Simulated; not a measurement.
## MgHF (built on the sites of a database entry of BaHI), mode at q = (-0.5, -0.5, -0.5) of 157.5i cm⁻¹, pattern of space group no. 121: energy from the parent against largest atomic shift, fitted and tested on a withheld row

System: MgHF (built on the sites of a database entry of BaHI), mode at q = (-0.5, -0.5, -0.5) of 157.5i cm⁻¹, pattern of space group no. 121, 4 Mg, 4 H and 4 F in the cell. Cell as run: a = 4.592, b = 4.592, c = 5.994 Å, angles 67.5, 67.5, 90.0°, 12 atoms. From the study “MgHF (built on the sites of a database entry of BaHI): a soft mode frozen in”.

Method: DFT PBEsol, scalar-relativistic, plane waves, PAW. Settings shared by all rows: cutoff 420 eV. Each path keeps the symmetry of its pattern, so a lower phase may lie along a pattern not tried. The starting cell was built on a prototype and not taken from a measurement, so the phase need not exist.

Results; the value marked ? is withheld:

| largest atomic shift (Å) | energy from the parent (meV/atom) |
| --- | --- |
| 0 | 0.00 |
| 0.04 | ? |
| 0.08 | -2.11 |
| 0.14 | -5.96 |
| 0.22 | -12.09 |
| 0.32 | -15.01 |
| 0.45 | 10.15 |

Choose a law, fit it, and give the withheld energy from the parent (largest atomic shift = 0.04 Å).

**Law.** Measured from the parent, where it is zero, the energy is expanded in even powers of the amplitude, as for a mode whose two signs are alike. In symbols, E = c2 u² + c4 u⁴ + c6 u⁶, with energy from the parent in meV/atom.

**Fit.** Least squares on 5 rows gives c2 = -340.675, c4 = 1860.33 and c6 = 343.398.

| largest atomic shift (Å) | computed | fit | computed − fit |
| --- | --- | --- | --- |
| 0.08 | -2.11 | -2.104 | -0.006 |
| 0.14 | -5.96 | -5.960 | 0.000 |
| 0.22 | -12.09 | -12.092 | 0.002 |
| 0.32 | -15.01 | -15.009 | -0.001 |
| 0.45 | 10.15 | 10.150 | 0.000 |

The quadratic term is negative, so the parent is unstable along this mode; the fit's minimum lies at u = 0.299 Å, 15.3 meV/atom down.

**Prediction.** At largest atomic shift = 0.04 Å the law predicts -0.540 meV/atom. The computed value is -0.54 meV/atom, within one unit of its last digit of the prediction. The row lies between zero, where the law vanishes, and the first fitted row, so this is an interpolation. The miss is of the size of the rounding of the printed values.

Wall times in the study that this comes from, which may hold more runs than are used here (PBEsol, MgHF, cutoff 420 eV), all on 8 threads of AMD EPYC 9R45 (Zen 5), shared host:

| run | atoms | k-mesh | q-mesh | runs | wall time |
| --- | --- | --- | --- | --- | --- |
| SCF | 6 | 6×6×4 | – | 1 | 0.22 s |
| cell relaxation | 6 | 6×6×4 | – | 1 | 1.6 s |
| cell relaxation | 6 | 8×8×6 | – | 2 | 1.9 to 2 s each |
| DFPT phonons and Raman tensors | 6 | 8×8×6 | – | 1 | 33 s |
| DFPT phonons | 6 | 8×8×6 | 4×4×2 | 1 | 59 s |
| SCF | 12 | 6×6×6 | – | 31 | 0.44 to 1 s each |
| cell relaxation | 12 | 6×6×6 | – | 3 | 13 to 21 s each |

[Hosts, paths, dates, database ids (printed as entryN), source tags and the programs' standing remarks are cut or masked in the printed files.]
